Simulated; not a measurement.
# Dielectric response of AlN (110) films, part 3 of 7

How well do thin zincblende AlN (110) films screen a perpendicular field?

Plane-wave DFT, PBEsol, built-in PAW.

So far. Step 8 (Field on, atoms free, 10 atoms, field -0.05 V/Å): The dipole is -0.0302 e·Å, and the gap on the mesh 2.322 eV. Step 9 (Response with the atoms relaxed, 10 atoms, units 5): The induced dipole is that of a conductor 8.05 Å thick.

### 10. Relaxing the film, 12 atoms, units 6

This step: plane-wave DFT, PBEsol, built-in PAW.

System of this step: AlN (110), 6 units. The cell holds 12 atoms: 6 Al and 6 N. Its edges and angles: a = 3.097 Å, b = 4.380 Å, c = 25.743 Å, α = 90.0°, β = 90.0°, γ = 90.0°. It derives from AlN (zincblende AlN). Vacuum lies along c.

The next thickness, treated alike, so that differences show the interior and the faces cancel.

input.yaml reads:

```yaml
crystal:
  lattice:
    - [3.0971277, 0.0, 0.0]
    - [0.0, 4.38, 0.0]
    - [0.0, 0.0, 25.742819254]
  atoms:
    - { symbol: Al, position: [0.5, 0.5, 0.3496120573] }
    - { symbol: "N", position: [0.0, 0.75, 0.3496120573] }
    - { symbol: Al, position: [0.0, 0.0, 0.4097672344] }
    - { symbol: "N", position: [0.5, 0.25, 0.4097672344] }
    - { symbol: Al, position: [0.5, 0.5, 0.4699224115] }
    - { symbol: "N", position: [0.0, 0.75, 0.4699224115] }
    - { symbol: Al, position: [0.0, 0.0, 0.5300775885] }
    - { symbol: "N", position: [0.5, 0.25, 0.5300775885] }
    - { symbol: Al, position: [0.5, 0.5, 0.5902327656] }
    - { symbol: "N", position: [0.0, 0.75, 0.5902327656] }
    - { symbol: Al, position: [0.0, 0.0, 0.6503879427] }
    - { symbol: "N", position: [0.5, 0.25, 0.6503879427] }
kpoints:
  mp_grid: { grid: [8, 6, 1] }
hamiltonian:
  xc: pbesol
scf:
  occupations: { method: fixed }
  convergence: { dr2_threshold: 1.0e-09 }
efield:
  axis: 3
  dipole_correction: true
  ramp_position: 0.97
  ramp_width: 0.06
relax:
  f_tol: 0.003
  max_steps: 100
output:
  write_potential: true
  write_density: true
  volumetric_format: npy
```

Run with:

```sh
$ dft run input.yaml --threads 4 --pin off --max-ram 16384MiB --backend cpu --events-out ev --progress --plain --runs-dir out
```

Numbers of over 12 decimals in the logs are rounded to 6 here.

The log of the run:

```text
[...]
Crystal: 12 atoms, lattice volume = 349.212 Å³
Basis set: ecut = 420 eV, 6799 PW (Γ), exchange–correlation on 48×60×360 points (8 copies of the dense FFT grid, shifted against one another)
Bands: 36, of which v1, the nominal top of the filled ones, is band 24 counted from 1 (23 counted from 0)
Symmetry: 2 space group operations
[...]
- { symbol: Al, position: [-6.012141203597945e-19, -0.00524721, 0.529426] }
    - { symbol: N, position: [0.500000, 0.245246, 0.530274] }
    - { symbol: Al, position: [0.500000, 0.494989, 0.592071] }
    - { symbol: N, position: [2.0119725707084854e-19, 0.741116, 0.590451] }
    - { symbol: Al, position: [-7.302093020015012e-18, 0.037421, 0.642475] }
    - { symbol: N, position: [0.500000, 0.236476, 0.649852] }
[key lines of the parts left out:]
SCF converged after 5 iterations
Free energy (F): -5431.381188 eV
Fermi energy:    -1.044954 eV
Dipole field:    D = 0.000000 V/Å  (p = 0.000000 e·Å, saw-weighted, corrected)
Work function:   Φ+ = 5.7341 eV   Φ− = 5.7341 eV
```

Run time: 36 s. Hardware: 4 threads of Arm Neoverse V1, shared host; peak memory 0.71 GiB; 2.3 min of CPU time.

Step by step:

| step | energy less that of the first step (eV) | largest force component (eV/Å) |
| --- | --- | --- |
| 1 | 0.0000 | 2.5192 |
| 2 | -0.6995 | 1.4191 |
| 3 | -0.9185 | 0.3192 |
| 4 | -0.9399 | 0.0587 |
| 5 | -0.9403 | 0.0401 |
| 6 | -0.9405 | 0.0049 |
| 7 | -0.9405 | 0.0003 |

Forces are held to the 2 operations that the run works with; a distortion that breaks them can't arise in this run.

The atoms that moved most (Å):

| atom | dx | dy | dz | length |
| --- | --- | --- | --- | --- |
| Al1 | 0.000 | 0.164 | 0.204 | 0.261 |
| Al11 | 0.000 | 0.164 | -0.204 | 0.261 |
| N12 | 0.000 | -0.059 | -0.014 | 0.061 |
| N2 | 0.000 | -0.059 | 0.014 | 0.061 |
| Al9 | 0.000 | -0.022 | 0.047 | 0.052 |
| Al3 | 0.000 | -0.022 | -0.047 | 0.052 |
| N10 | 0.000 | -0.039 | 0.006 | 0.039 |
| N4 | 0.000 | -0.039 | -0.006 | 0.039 |

The relaxed structure:

```xyz
12
Lattice="3.0971 0.0000 0.0000 0.0000 4.3800 0.0000 0.0000 0.0000 25.7428" Properties=species:S:1:pos:R:3
Al    1.5486    2.3539    9.2037
N     0.0000    3.2258    9.0138
Al    0.0000   -0.0219   10.5012
N     1.5486    1.0561   10.5430
Al    1.5486    2.1670   12.1139
N     0.0000    3.2642   12.0921
Al    0.0000   -0.0230   13.6289
N     1.5486    1.0742   13.6507
Al    1.5486    2.1681   15.2416
N     0.0000    3.2461   15.1999
Al    0.0000    0.1639   16.5391
N     1.5486    1.0358   16.7290
```

The relaxation took 7 steps and lowered the energy by 0.94 eV; the largest force on the free atoms ends at 2.9e-4 eV/Å.

The gap is 2.63 eV, with the valence edge 5.73 eV and the conduction edge 3.11 eV under the upper vacuum level.

### 11. The relaxed film, single point, 12 atoms, units 6

The next thickness, treated alike, so that differences show the interior and the faces cancel.

input.yaml reads:

```yaml
crystal:
  lattice:
    - [3.0971277, 0.0, 0.0]
    - [0.0, 4.38, 0.0]
    - [0.0, 0.0, 25.742819254]
  atoms:
    - { symbol: Al, position: [0.5, 0.5374207522, 0.3575250397] }
    - { symbol: "N", position: [0.0, 0.7364758817, 0.3501477326] }
    - { symbol: Al, position: [0.0, -0.0050113882, 0.4079292027] }
    - { symbol: "N", position: [0.5, 0.2411155219, 0.4095492044] }
    - { symbol: Al, position: [0.5, 0.4947527907, 0.4705739212] }
    - { symbol: "N", position: [0.0, 0.7452464726, 0.4697260125] }
    - { symbol: Al, position: [0.0, -0.0052472097, 0.5294260772] }
    - { symbol: "N", position: [0.5, 0.2452464656, 0.5302739878] }
    - { symbol: Al, position: [0.5, 0.4949886008, 0.5920707983] }
    - { symbol: "N", position: [0.0, 0.7411155098, 0.5904507949] }
    - { symbol: Al, position: [0.0, 0.037420734, 0.6424749615] }
    - { symbol: "N", position: [0.5, 0.2364758685, 0.6498522673] }
kpoints:
  mp_grid: { grid: [8, 6, 1] }
hamiltonian:
  xc: pbesol
scf:
  occupations: { method: fixed }
  convergence: { dr2_threshold: 1.0e-09 }
efield:
  axis: 3
  dipole_correction: true
  ramp_position: 0.97
  ramp_width: 0.06
output:
  eigenvalues: true
  write_potential: true
  write_density: true
  volumetric_format: npy
  elf: true
```

The log of the run:

```text
[...]
Crystal: 12 atoms, lattice volume = 349.212 Å³
Basis set: ecut = 420 eV, 6799 PW (Γ)
Bands: 36, of which v1, the nominal top of the filled ones, is band 24 counted from 1 (23 counted from 0)
Symmetry: 2 space group operations
k-points: 20 of 48 (time reversal used)
[...]
k-point 1: bands = [... 20 lower, -1.7663, -1.6930, -1.4991, -1.2977, 2.0655, 2.2798, 2.6499, 3.7529, ... 8 higher]
  k-point 2: bands = [... 20 lower, -1.9893, -1.9127, -1.3623, -1.3579, 2.6682, 2.6848, 3.6008, 4.3753, ... 8 higher]
  k-point 19: bands = [... 20 lower, -2.1668, -2.1668, -1.0449, -1.0449, 3.2342, 3.2342, 4.6482, 4.6482, ... 8 higher]
[key lines of the parts left out:]
SCF converged after 10 iterations
Free energy (F): -5431.381164 eV
Fermi energy:    -1.044902 eV
Dipole field:    D = -0.000000 V/Å  (p = -0.000000 e·Å, saw-weighted, corrected)
Work function:   Φ+ = 5.7340 eV   Φ− = 5.7340 eV
```

Run time: 9.4 s. Hardware: 4 threads; peak memory 0.75 GiB.

The gap is 2.63 eV, with the valence edge 5.73 eV and the conduction edge 3.11 eV under the upper vacuum level.

### 12. Atoms held, 12 atoms, units 6, field 0.05 V/Å

Edit input.yaml of step 11 so:

```diff
@@ -24,3 +24,3 @@
   occupations: { method: fixed }
-  convergence: { dr2_threshold: 1.0e-09 }
+  convergence: { dr2_threshold: 1.0e-10 }
 efield:
@@ -30,4 +30,4 @@
   ramp_width: 0.06
+  amplitude: 0.05
 output:
-  eigenvalues: true
   write_potential: true
@@ -35,2 +35 @@
   volumetric_format: npy
-  elf: true
```

The log of the run:

```text
[...]
Crystal: 12 atoms, lattice volume = 349.212 Å³
Basis set: ecut = 420 eV, 6799 PW (Γ)
Bands: 36, of which v1, the nominal top of the filled ones, is band 24 counted from 1 (23 counted from 0)
Symmetry: 2 space group operations
k-points: 20 of 48 (time reversal used)
[...]
k-point 0: bands = [... 20 lower, -1.6812, -1.5658, -1.4018, -1.3154, 1.5794, 2.0880, 2.2874, 3.5119, ... 8 higher]
  k-point 1: bands = [... 20 lower, -1.7632, -1.6908, -1.5029, -1.2937, 2.0566, 2.2871, 2.6501, 3.7529, ... 8 higher]
  k-point 2: bands = [... 20 lower, -1.9839, -1.9085, -1.3897, -1.3305, 2.6250, 2.7271, 3.6000, 4.3751, ... 8 higher]
  k-point 19: bands = [... 20 lower, -2.1801, -2.1524, -1.0782, -1.0118, 3.1921, 3.2761, 4.6348, 4.6607, ... 8 higher]
[key lines of the parts left out:]
SCF converged after 14 iterations
Free energy (F): -5431.381943 eV
Fermi energy:    -1.011754 eV
Dipole field:    D = 0.016144 V/Å  (p = 0.031157 e·Å, saw-weighted, corrected)
```

Wall time 11 s (4 threads); peak memory 0.73 GiB; 42 s of CPU time.

The dipole is 0.0312 e·Å, and the gap on the mesh 2.591 eV.

### 13. Atoms held, 12 atoms, units 6, field -0.05 V/Å

Edit input.yaml of step 12 so:

```diff
@@ -30,3 +30,3 @@
   ramp_width: 0.06
-  amplitude: 0.05
+  amplitude: -0.05
 output:
```

The log of the run:

```text
[...]
Crystal: 12 atoms, lattice volume = 349.212 Å³
Basis set: ecut = 420 eV, 6799 PW (Γ)
Bands: 36, of which v1, the nominal top of the filled ones, is band 24 counted from 1 (23 counted from 0)
Symmetry: 2 space group operations
k-points: 20 of 48 (time reversal used)
[...]
k-point 0: bands = [... 20 lower, -1.6812, -1.5658, -1.4018, -1.3154, 1.5794, 2.0880, 2.2874, 3.5119, ... 8 higher]
  k-point 1: bands = [... 20 lower, -1.7632, -1.6908, -1.5029, -1.2937, 2.0566, 2.2871, 2.6501, 3.7529, ... 8 higher]
  k-point 2: bands = [... 20 lower, -1.9839, -1.9085, -1.3897, -1.3305, 2.6250, 2.7271, 3.6000, 4.3751, ... 8 higher]
  k-point 19: bands = [... 20 lower, -2.1801, -2.1524, -1.0782, -1.0118, 3.1921, 3.2761, 4.6348, 4.6607, ... 8 higher]
[key lines of the parts left out:]
SCF converged after 14 iterations
Free energy (F): -5431.381943 eV
Fermi energy:    -1.011754 eV
Dipole field:    D = -0.016144 V/Å  (p = -0.031156 e·Å, saw-weighted, corrected)
```

Wall time 11 s (4 threads); peak memory 0.73 GiB; 41 s of CPU time.

The dipole is -0.0312 e·Å, and the gap on the mesh 2.591 eV.

### 14. Response with the atoms held, 12 atoms, units 6

This step: plane-wave DFT, PBEsol, built-in PAW; response to a field along the normal, atoms held.

Local field over the applied field, running mean. From the potentials at -0.05 and 0.05 V/Å; running mean over 1.549 Å, taken twice. Table of local field over applied field by z:

| z (Å) | local field over applied field |
| --- | --- |
| 4.5 | 0.999 |
| 5.0 | 0.997 |
| 5.5 | 0.992 |
| 6.0 | 0.977 |
| 6.5 | 0.938 |
| 7.0 | 0.857 |
| 7.5 | 0.719 |
| 8.0 | 0.539 |
| 8.5 | 0.357 |
| 9.0 | 0.222 |
| 9.5 | 0.159 |
| 10.0 | 0.156 |
| 10.5 | 0.178 |
| 11.0 | 0.197 |
| 11.5 | 0.203 |
| 12.0 | 0.200 |
| 12.5 | 0.196 |
| 13.0 | 0.195 |
| 13.5 | 0.198 |
| 14.0 | 0.202 |
| 14.5 | 0.201 |
| 15.0 | 0.188 |
| 15.5 | 0.166 |
| 16.0 | 0.151 |
| 16.5 | 0.183 |
| 17.0 | 0.283 |
| 17.5 | 0.447 |
| 18.0 | 0.635 |
| 18.5 | 0.796 |
| 19.0 | 0.906 |
| 19.5 | 0.962 |
| 20.0 | 0.986 |
| 20.5 | 0.995 |
| 21.0 | 0.998 |
| 21.5 | 0.999 |

The induced dipole is that of a conductor 8.31 Å thick.

### 15. Relaxation, 16 atoms, units 8

This step: plane-wave DFT, PBEsol, built-in PAW.

System of this step: AlN (110), 8 units. The cell holds 16 atoms: 8 Al and 8 N. Its edges and angles: a = 3.097 Å, b = 4.380 Å, c = 28.840 Å, α = 90.0°, β = 90.0°, γ = 90.0°. It derives from AlN (zincblende AlN). Vacuum lies along c.

The next thickness, treated alike, so that differences show the interior and the faces cancel.

input.yaml reads:

```yaml
crystal:
  lattice:
    - [3.0971277, 0.0, 0.0]
    - [0.0, 4.38, 0.0]
    - [0.0, 0.0, 28.8399469556]
  atoms:
    - { symbol: Al, position: [0.5, 0.5, 0.3120671482] }
    - { symbol: "N", position: [0.0, 0.75, 0.3120671482] }
    - { symbol: Al, position: [0.0, 0.0, 0.3657622487] }
    - { symbol: "N", position: [0.5, 0.25, 0.3657622487] }
    - { symbol: Al, position: [0.5, 0.5, 0.4194573492] }
    - { symbol: "N", position: [0.0, 0.75, 0.4194573492] }
    - { symbol: Al, position: [0.0, 0.0, 0.4731524497] }
    - { symbol: "N", position: [0.5, 0.25, 0.4731524497] }
    - { symbol: Al, position: [0.5, 0.5, 0.5268475503] }
    - { symbol: "N", position: [0.0, 0.75, 0.5268475503] }
    - { symbol: Al, position: [0.0, 0.0, 0.5805426508] }
    - { symbol: "N", position: [0.5, 0.25, 0.5805426508] }
    - { symbol: Al, position: [0.5, 0.5, 0.6342377513] }
    - { symbol: "N", position: [0.0, 0.75, 0.6342377513] }
    - { symbol: Al, position: [0.0, 0.0, 0.6879328518] }
    - { symbol: "N", position: [0.5, 0.25, 0.6879328518] }
kpoints:
  mp_grid: { grid: [8, 6, 1] }
hamiltonian:
  xc: pbesol
scf:
  occupations: { method: fixed }
  convergence: { dr2_threshold: 1.0e-09 }
efield:
  axis: 3
  dipole_correction: true
  ramp_position: 0.97
  ramp_width: 0.06
relax:
  f_tol: 0.003
  max_steps: 100
output:
  write_potential: true
  write_density: true
  volumetric_format: npy
```

The log of the run:

```text
[...]
Crystal: 16 atoms, lattice volume = 391.226 Å³
Basis set: ecut = 420 eV, 7581 PW (Γ), exchange–correlation on 48×60×400 points (8 copies of the dense FFT grid, shifted against one another)
Bands: 48, of which v1, the nominal top of the filled ones, is band 32 counted from 1 (31 counted from 0)
Symmetry: 2 space group operations
[...]
- { symbol: Al, position: [0.5, 0.495652, 0.527008] }
    - { symbol: N, position: [0.0, 0.745548, 0.526767] }
    - { symbol: Al, position: [0.0, -0.00349256, 0.580056] }
    - { symbol: N, position: [0.5, 0.246941, 0.580627] }
    - { symbol: Al, position: [0.5, 0.496212, 0.635799] }
    - { symbol: N, position: [0.0, 0.742474, 0.634406] }
    - { symbol: Al, position: [0.0, 0.038781, 0.680863] }
    - { symbol: N, position: [0.5, 0.237884, 0.687419] }
[key lines of the parts left out:]
SCF converged after 7 iterations
Free energy (F): -7243.206072 eV
Fermi energy:    -0.139076 eV
Dipole field:    D = 0.000000 V/Å  (p = 0.000000 e·Å, saw-weighted, corrected)
Work function:   Φ+ = 5.7227 eV   Φ− = 5.7227 eV
```

It took 62 s on 4 threads; peak memory 0.86 GiB.

Step by step:

| step | energy less that of the first step (eV) | largest force component (eV/Å) |
| --- | --- | --- |
| 1 | 0.0000 | 2.5251 |
| 2 | -0.7003 | 1.4167 |
| 3 | -0.9186 | 0.3267 |
| 4 | -0.9398 | 0.0540 |
| 5 | -0.9400 | 0.0469 |
| 6 | -0.9402 | 0.0199 |
| 7 | -0.9402 | 0.0017 |

Forces are held to the 2 operations that the run works with; a distortion that breaks them can't arise in this run.

The atoms that moved most (Å):

| atom | dx | dy | dz | length |
| --- | --- | --- | --- | --- |
| Al15 | 0.000 | 0.170 | -0.204 | 0.265 |
| Al1 | 0.000 | 0.170 | 0.204 | 0.265 |
| N2 | 0.000 | -0.053 | 0.015 | 0.055 |
| N16 | 0.000 | -0.053 | -0.015 | 0.055 |
| Al3 | 0.000 | -0.017 | -0.045 | 0.048 |
| Al13 | 0.000 | -0.017 | 0.045 | 0.048 |
| N4 | 0.000 | -0.033 | -0.005 | 0.033 |
| N14 | 0.000 | -0.033 | 0.005 | 0.033 |

The relaxed structure:

```cif
data_structure
_symmetry_space_group_name_H-M 'P 1'
_symmetry_Int_Tables_number 1
_cell_length_a 3.0971
_cell_length_b 4.3800
_cell_length_c 28.8399
_cell_angle_alpha 90.000
_cell_angle_beta 90.000
_cell_angle_gamma 90.000
_cell_volume 391.23
loop_
_atom_site_label
_atom_site_type_symbol
_atom_site_fract_x
_atom_site_fract_y
_atom_site_fract_z
_atom_site_occupancy
Al1 Al 0.50000 0.53878 0.31914 1
N2 N 0.00000 0.73788 0.31258 1
Al3 Al 0.00000 0.99621 0.36420 1
N4 N 0.50000 0.24247 0.36559 1
Al5 Al 0.50000 0.49651 0.41994 1
N6 N 0.00000 0.74694 0.41937 1
Al7 Al 0.00000 0.99565 0.47299 1
N8 N 0.50000 0.24555 0.47323 1
Al9 Al 0.50000 0.49565 0.52701 1
N10 N 0.00000 0.74555 0.52677 1
Al11 Al 0.00000 0.99651 0.58006 1
N12 N 0.50000 0.24694 0.58063 1
Al13 Al 0.50000 0.49621 0.63580 1
N14 N 0.00000 0.74247 0.63441 1
Al15 Al 0.00000 0.03878 0.68086 1
N16 N 0.50000 0.23788 0.68742 1
```

The relaxation took 7 steps and lowered the energy by 0.94 eV; the largest force on the free atoms ends at 0.0017 eV/Å.

The gap is 2.72 eV, with the valence edge 5.72 eV and the conduction edge 3.01 eV under the upper vacuum level.

### 16. The relaxed film, single point, 16 atoms, units 8

The next thickness, treated alike, so that differences show the interior and the faces cancel.

input.yaml reads:

```yaml
crystal:
  lattice:
    - [3.0971277, 0.0, 0.0]
    - [0.0, 4.38, 0.0]
    - [0.0, 0.0, 28.8399469556]
  atoms:
    - { symbol: Al, position: [0.5, 0.5387810837, 0.3191369445] }
    - { symbol: "N", position: [0.0, 0.7378839527, 0.3125809389] }
    - { symbol: Al, position: [0.0, -0.0037880264, 0.3642008113] }
    - { symbol: "N", position: [0.5, 0.2424744919, 0.3655938038] }
    - { symbol: Al, position: [0.5, 0.4965074395, 0.4199439224] }
    - { symbol: "N", position: [0.0, 0.7469413483, 0.4193730326] }
    - { symbol: Al, position: [0.0, -0.0043480722, 0.4729915007] }
    - { symbol: "N", position: [0.5, 0.2455477702, 0.4732329923] }
    - { symbol: Al, position: [0.5, 0.4956519302, 0.5270084998] }
    - { symbol: "N", position: [0.0, 0.7455477708, 0.526767009] }
    - { symbol: Al, position: [0.0, -0.0034925579, 0.5800560778] }
    - { symbol: "N", position: [0.5, 0.2469413511, 0.5806269672] }
    - { symbol: Al, position: [0.5, 0.4962119776, 0.6357991885] }
    - { symbol: "N", position: [0.0, 0.7424744957, 0.6344061958] }
    - { symbol: Al, position: [0.0, 0.0387810887, 0.6808630552] }
    - { symbol: "N", position: [0.5, 0.2378839561, 0.6874190601] }
kpoints:
  mp_grid: { grid: [8, 6, 1] }
hamiltonian:
  xc: pbesol
scf:
  occupations: { method: fixed }
  convergence: { dr2_threshold: 1.0e-09 }
efield:
  axis: 3
  dipole_correction: true
  ramp_position: 0.97
  ramp_width: 0.06
output:
  eigenvalues: true
  write_potential: true
  write_density: true
  volumetric_format: npy
```

The log of the run:

```text
[...]
Crystal: 16 atoms, lattice volume = 391.226 Å³
Basis set: ecut = 420 eV, 7581 PW (Γ)
Bands: 48, of which v1, the nominal top of the filled ones, is band 32 counted from 1 (31 counted from 0)
Symmetry: 2 space group operations
k-points: 20 of 48 (time reversal used)
[...]
k-point 1: bands = [... 28 lower, -0.8157, -0.7952, -0.5288, -0.4184, 3.0258, 3.0924, 3.3599, 4.1434, ... 12 higher]
  k-point 2: bands = [... 28 lower, -1.0534, -1.0243, -0.4764, -0.4503, 3.5670, 3.5748, 4.3489, 4.9642, ... 12 higher]
  k-point 19: bands = [... 28 lower, -1.2090, -1.2090, -0.1391, -0.1390, 4.1246, 4.1247, 5.4264, 5.4264, ... 12 higher]
[key lines of the parts left out:]
SCF converged after 10 iterations
Free energy (F): -7243.206126 eV
Fermi energy:    -0.139048 eV
Dipole field:    D = 0.000000 V/Å  (p = 0.000001 e·Å, saw-weighted, corrected)
Work function:   Φ+ = 5.7227 eV   Φ− = 5.7227 eV
```

The job ended after 15 s (4 threads; peak memory 0.92 GiB).

The gap is 2.72 eV, with the valence edge 5.72 eV and the conduction edge 3.01 eV under the upper vacuum level.

### 17. Atoms held, 16 atoms, units 8, field 0.05 V/Å

Edit input.yaml of step 16 so:

```diff
@@ -28,3 +28,3 @@
   occupations: { method: fixed }
-  convergence: { dr2_threshold: 1.0e-09 }
+  convergence: { dr2_threshold: 1.0e-10 }
 efield:
@@ -34,4 +34,4 @@
   ramp_width: 0.06
+  amplitude: 0.05
 output:
-  eigenvalues: true
   write_potential: true
```

The log of the run:

```text
[...]
Crystal: 16 atoms, lattice volume = 391.226 Å³
Basis set: ecut = 420 eV, 7581 PW (Γ)
Bands: 48, of which v1, the nominal top of the filled ones, is band 32 counted from 1 (31 counted from 0)
Symmetry: 2 space group operations
k-points: 20 of 48 (time reversal used)
[...]
k-point 0: bands = [... 28 lower, -0.7131, -0.6535, -0.4846, -0.3963, 2.5657, 2.8313, 2.9810, 3.8375, ... 12 higher]
  k-point 1: bands = [... 28 lower, -0.8194, -0.7823, -0.5428, -0.4038, 2.9918, 3.1232, 3.3610, 4.1436, ... 12 higher]
  k-point 2: bands = [... 28 lower, -1.0523, -1.0088, -0.5113, -0.4153, 3.5033, 3.6376, 4.3473, 4.9643, ... 12 higher]
  k-point 19: bands = [... 28 lower, -1.2270, -1.1873, -0.1885, -0.0897, 4.0659, 4.1830, 5.4075, 5.4433, ... 12 higher]
[key lines of the parts left out:]
SCF converged after 14 iterations
Free energy (F): -7243.207133 eV
Fermi energy:    -0.089681 eV
Dipole field:    D = 0.018621 V/Å  (p = 0.040260 e·Å, saw-weighted, corrected)
```

Elapsed: 17 s, on 4 threads; peak memory 0.9 GiB.

The dipole is 0.0403 e·Å, and the gap on the mesh 2.655 eV.

(Part 3 of 7 ends here.)

[Logs are printed without paths, hosts, clocks, repeated set-up lines and the standing remarks that a program may print on its own settings, such as how far it seeks lower states.]

[Hosts, paths, dates, database ids (printed as entryN), source tags and the programs' standing remarks are cut or masked in the printed files.]

[Maps of the electrostatic potential energy from the program leave out the sawtooth potential of an applied field or a dipole correction, so their vacuum need not be flat; planar profiles and work functions include it.]
